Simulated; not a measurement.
# SnO2 monolayer (2H): energy less the reference against strain, fitted and tested on a withheld row

System: SnO2 monolayer (2H), 1 Sn and 2 O in the cell. From the study “SnO2 monolayer (2H) under uniaxial strain along a, the zigzag direction, with the width clamped”.

Method: DFT PBE, scalar-relativistic, plane waves, PAW; PAW set soft_1. Settings shared by all rows: cutoff 420 eV. The width is clamped, so the contraction across the strain that a free sheet shows is left out. Spin-orbit coupling is left out, which can matter for the heavy elements here. The starting cell was built on a prototype and not taken from a measurement. Only the zone centre was solved, so an instability at another wavevector cannot show here.

Energies are extrapolated to zero smearing, and E0 is that at rest; imaginary frequencies occur in the series; the cell is clamped and the atoms are relaxed.

Results; the value marked ? is withheld:

```csv
strain (%),energy less the reference (meV/atom)
-3,12.70
-2,5.54
-1,1.37
0,0.00
1,1.31
2,5.12
3,11.31
4,19.71
5,?
```

**Question.** What energy less the reference should the row at strain = 5 % hold? Fit a suitable law to the other rows.

**Law.** Counted from rest, the energy starts with the square of the strain, and a cubic term holds the first anharmonic part. In symbols, E = c2 x² + c3 x³, x in %, with energy less the reference in meV/atom.

**Fit.** Least squares on 7 rows gives c2 = 1.3341 and c3 = -0.025616.

```csv
strain (%),computed,fit,computed − fit
-3,12.70,12.699,0.001
-2,5.54,5.541,-0.001
-1,1.37,1.360,0.010
1,1.31,1.308,0.002
2,5.12,5.131,-0.011
3,11.31,11.315,-0.005
4,19.71,19.706,0.004
```

The cubic term is negative, so stretching costs less than compression of the same size.

**Prediction.** At strain = 5 % the law predicts 30.151 meV/atom. The computed value is 30.19 meV/atom, 0.040 above the prediction. The row lies beyond the fitted rows, so this is an extrapolation. The miss is 6.2 times the rms residual of the fit, 0.006.

Wall times in the study that this comes from, which may hold more runs than are used here (PBE, SnO2, 3 atoms, cutoff 420 eV), all on 4 threads of Arm Neoverse V1, shared host:

| run | k-mesh | runs | wall time |
| --- | --- | --- | --- |
| cell relaxation | 15×15×1 | 1 | 37 s |
| cell relaxation | 12×12×1 | 2 | 6.3 to 9.5 s each |
| DFPT phonons | 12×12×1 | 9 | 36 to 50 s each |
| relaxation of atoms | 12×12×1 | 8 | 19 to 24 s each |

[Logs are printed without paths, hosts, clocks, repeated set-up lines and the standing remarks that a program may print on its own settings, such as how far it seeks lower states.]

[Hosts, paths, dates, database ids (printed as entryN), source tags and the programs' standing remarks are cut or masked in the printed files.]
